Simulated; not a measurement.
# Band gap of Ga6As5P (zincblende [001] superlattice) from density functionals to GW, part 2 of 2

Wanted: a ladder of band gaps for Ga6As5P (zincblende [001] superlattice), from density functionals to G0W0.

Density functionals, hybrids and G0W0, plane waves, PAW. Known limits of the many-body steps: finite bands, screening cutoff and k mesh; no spin-orbit coupling in G0W0; d shells not analysed; large ε∞ on the G0W0 mesh.

So far. Step 4 (HSE06 on the 4×4×2 mesh): Over mesh and listed points the gap is 1.602 eV, direct, at k = Γ. HSE06 against PBEsol: 1.602 − 0.625 = +0.977 eV. The runs also differ in mesh (6×6×2 and 4×4×2), so how much of this comes from the functional alone is not known. Step 5 (G0W0@PBEsol, 4×4×2 mesh, 1111 empty bands, screening to …): Over 8 of 12 irreducible mesh points the G0W0 gap is 1.399 eV, direct, at k = Γ. The PBEsol gap of this run on the mesh is 0.619 eV.

In doubt: masses and optical values from hybrid runs of this build are listed as unsure (step 6), which bears on the screening that GW takes from such a start.

## Step 6: G0W0@HSE06, 4×4×2 mesh, 516 empty bands, screening to 90 eV, PAW set soft_1 files

This step: G0W0 on HSE06, plane waves, PAW; PAW set soft_1.

The input, input.yaml:

```yaml
crystal:
  lattice:
    - [3.9792939425, 0.0, 0.0]
    - [0.0, 3.9792939425, 0.0]
    - [0.0, 0.0, 16.8298138015]
  atoms:
    - { symbol: Ga, position: [0.0, 0.0, 0.0391723872] }
    - { symbol: As, position: [0.5, 0.0, 0.1234835605] }
    - { symbol: Ga, position: [0.5, 0.5, 0.2077061762] }
    - { symbol: As, position: [0.0, 0.5, 0.2920803439] }
    - { symbol: Ga, position: [0.0, 0.0, 0.3764446862] }
    - { symbol: As, position: [0.5, 0.0, 0.460813568] }
    - { symbol: Ga, position: [0.5, 0.5, 0.5451824498] }
    - { symbol: As, position: [0.0, 0.5, 0.6295467921] }
    - { symbol: Ga, position: [0.0, 0.0, 0.7139209597] }
    - { symbol: As, position: [0.5, 0.0, 0.7981435755] }
    - { symbol: Ga, position: [0.5, 0.5, 0.8824547487] }
    - { symbol: P, position: [0.0, 0.5, 0.960813568] }
kpoints:
  mp_grid: { grid: [4, 4, 2] }
hamiltonian:
  xc: hse06
  pseudopotentials: { kind: paw, paw: { folder: soft_1 } }
scf:
  occupations: { method: fixed }
gw:
  n_empty_bands: 516
  ecut_chi: 90
  qp_bands: [v4, c4]
  qp_kpoints: band_edges
  screening: { model: contour_deformation }
```

Command:

```sh
dft run input.yaml --threads 2 --pin off --max-ram 73728MiB --backend cuda --events-out ev --progress --plain --runs-dir out --devices 1 --max-vram 13GiB
```

Numbers of over 12 decimals in the logs are rounded to 6 here.

What it wrote:

```text
GPUs: using 1 of 1 available (devices: 1).
[...]
GPU FFT provider: cuFFT
GPU libraries: cuBLAS 13.8.2, cuFFT 12.4.0, cuSOLVER 12.3.4
Crystal: 12 atoms, lattice volume = 266.496 Å³
Basis set: ecut = 420 eV, 5225 PW (Γ)
Bands: 95, of which v1, the nominal top of the filled ones, is band 79 counted from 1 (78 counted from 0)
Symmetry: 8 space group operations
[...]
k-points: 12 of 32
[...]
0    82      9.4583    -7.3077    -3.6859   -10.9925  0.8018     9.4571     9.4571  root
     0    83      9.6852    -7.0397    -3.6442   -10.6279  0.8062     9.6291     9.6290  root
[...]
11    80      9.8961    -6.9111    -3.6152   -10.4417  0.8068     9.8116     9.8115  root
    11    81     10.0254    -6.7916    -3.6222   -10.3070  0.8074     9.9186     9.9185  root
    11    82     10.0451    -6.8339    -3.6173   -10.3447  0.8076     9.9387     9.9385  root
    11    83     10.1858    -6.6957    -3.6609   -10.2366  0.8065    10.0659    10.0657  root
[key lines of the parts left out:]
Free energy (F): -47748.352610 eV
Fermi energy:    7.403171 eV
```

The job ended after 2 min (1 × NVIDIA H100 80GB HBM3 (shared by 6 runs) with 2 threads of AMD EPYC 7R13 (Zen 3), shared host; peak memory 3.6 GiB; 2.5 min of CPU time).

This step gave:

```
bands summed                                    : 595
RPA ε∞ on this mesh (eigenvalues)               : 9.928, 12.09, 12.09
plane waves in the screening matrix             : 495
G0W0 gap over the corrected points              : 1.945 eV
k of the valence top                            : 0, 0, 0
k of the conduction bottom                      : 0, 0, 0
starting gap on the mesh                        : 1.602 eV
Z at the valence top                            : 0.7955
Z at the conduction bottom                      : 0.8040
least direct G0W0 gap over the corrected points : 1.945 eV
```

Over 8 of 12 irreducible mesh points the G0W0 gap is 1.945 eV, direct, at k = Γ. The HSE06 gap of this run on the mesh is 1.602 eV. The two states that bound the G0W0 gap lie that far apart at the start, so the correction of the gap is 1.945 − 1.602 = +0.343 eV. G0W0@HSE06 against G0W0@PBEsol with 1190 bands: 1.945 − 1.399 = +0.546 eV. The runs also differ in empty bands (1111 and 516) and screening cutoff (eV) (150.0 and 90), so how much of this comes from the start alone is not known.

## Step 7: The ladder

Each gap is the least one over the points named; times are wall times on shared hosts, not benchmarks. A G0W0 time includes the run's own self-consistent start. Runs with listed points see these and the mesh alone, so an edge that moves elsewhere is missed. Rows marked * are further runs, not shown as steps, whose inputs differ from the G0W0 step on the same start in the columns given; solver thresholds can differ too. Rows marked ? have an edge level that the program doubts.

```tsv
level	mesh	files, cutoff	bands summed, screening	points	gap (eV)	valence top	conduction bottom	least direct gap (eV)	time
PBEsol	6×6×2	soft_1 PAW, 420 eV	-	mesh and path	0.625	Γ	Γ	0.625	9.2 s
PBEsol+SOC	6×6×2	soft_1 PAW, 420 eV	-	mesh and listed points	0.525	Γ	Γ	0.525	7.9 s
HSE06	4×4×2	soft_1 PAW, 420 eV	-	mesh and listed points	1.602	Γ	Γ	1.602	60 s
G0W0@PBEsol*?	4×4×2	soft_1 PAW, 420 eV	360, 60 eV	8 of 12 irreducible mesh points	1.499	Γ	Γ	1.499	19 s
G0W0@PBEsol	4×4×2	soft_1 PAW, 420 eV	1190, 150 eV	8 of 12 irreducible mesh points	1.399	Γ	Γ	1.399	2.2 min
G0W0@HSE06	4×4×2	soft_1 PAW, 420 eV	595, 90 eV	8 of 12 irreducible mesh points	1.945	Γ	Γ	1.945	2 min
```

## Step 8: Summary of results

- PBEsol, over mesh and path: 0.625 eV
- PBEsol+SOC, over mesh and listed points: 0.525 eV
- HSE06, over mesh and listed points: 1.602 eV
- G0W0@PBEsol (1190 bands, 4×4×2), over 8 of 12 irreducible mesh points: 1.399 eV
- G0W0@HSE06, over 8 of 12 irreducible mesh points: 1.945 eV
- known limits: finite bands, screening cutoff and k mesh; no spin-orbit coupling in G0W0; d shells not analysed; large ε∞ on the G0W0 mesh

**Reading.** The rows run from 0.525 eV (PBEsol+SOC) to 1.945 eV (G0W0@HSE06). They differ in mesh, bands and screening cutoff of G0W0 and the points over which the gap was sought as well as in level, so only pairs that share these are like for like. PBEsol+SOC against PBEsol: 0.525 − 0.625 = −0.100 eV, with the same mesh, set of files (read in its fully relativistic form for the spin-orbit run) and cutoff, and both edges at the same k points. The spin-orbit run sees mesh and listed points alone, so its gap is an upper bound: the coupling can move an edge off these points, the more so as this crystal has no centre of inversion, and the change over the zone, its sign included where it is small, is not known. G0W0@PBEsol (1190 bands, 4×4×2) moves the gap of its own start on the mesh by 1.399 − 0.619 = +0.780 eV, with other states at the edges (they lie 0.634 eV apart at the start). Both edges that PBEsol shows over mesh and path lie at k points where levels were corrected. Levels at other points were not corrected, so a lower G0W0 gap elsewhere in the zone is not ruled out. G0W0@HSE06 moves the gap of its own start on the mesh by 1.945 − 1.602 = +0.343 eV, between the same two levels. Both edges that HSE06 shows over mesh and listed points lie at k points where levels were corrected. Levels at other points were not corrected, so a lower G0W0 gap elsewhere in the zone is not ruled out. What spin-orbit coupling does to the G0W0 levels was not computed, so no sum with the G0W0 gap is formed. For G0W0@PBEsol: from 360 bands and 60 eV to 1190 bands and 150 eV the gap moves by 1.399 − 1.499 = −0.100 eV; bands and screening cutoff rise together, so their parts are not told apart. Two runs can't test a law of convergence, so the limit is not known. The other G0W0 rows are shown at one basis each (595 bands), so their distance from the limit is not known here. The G0W0 runs are scalar-relativistic. One-shot GW is known to converge slowly in bands for compounds with shallow d shells. The cell holds Ga; the filling of the d shell and its place against the gap were not analysed here. The largest eigenvalue of the RPA ε∞ is large: 38 in G0W0@PBEsol (4×4×2, 1190 bands) and 38 in G0W0@PBEsol (4×4×2, 360 bands). A coarse mesh can overstate it where a direct gap is narrow; the runs shown don't test that. No pair of G0W0 runs that differ in the mesh alone is shown (4×4×2 is a supercell whose nearest images lie 16 Å apart), so the error from the mesh is not known here. G0W0 is shown with one set of atomic data (soft_1 PAW), so the error from the files is not known here.

[Paths, hosts, dates, memory and timing lines, banners, echoed tables and standing remarks are left out of the program output.]

[Logs are printed without paths, hosts, clocks, repeated set-up lines and the standing remarks that a program may print on its own settings, such as how far it seeks lower states.]

[Runs of the session that timed out or met a known fault of the program may be left out.]

[Cells called generated may have been cut or substituted from an entry of the Crystallography Open Database or the Materials Project.]

[Hosts, paths, dates, database ids (printed as entryN), source tags and the programs' standing remarks are cut or masked in the printed files.]

[Where an RPA ε∞ is given, it is that of the G0W0 mesh and is not shown converged in it. Names of k-points follow the symmetry that the program found, which can be lower than the space group named. Band edges on a path are those of the sampled points; other points can move an edge, and change direct to indirect where valleys lie close.]

[Hybrid gaps are those of their k-mesh and are not shown converged in it.]
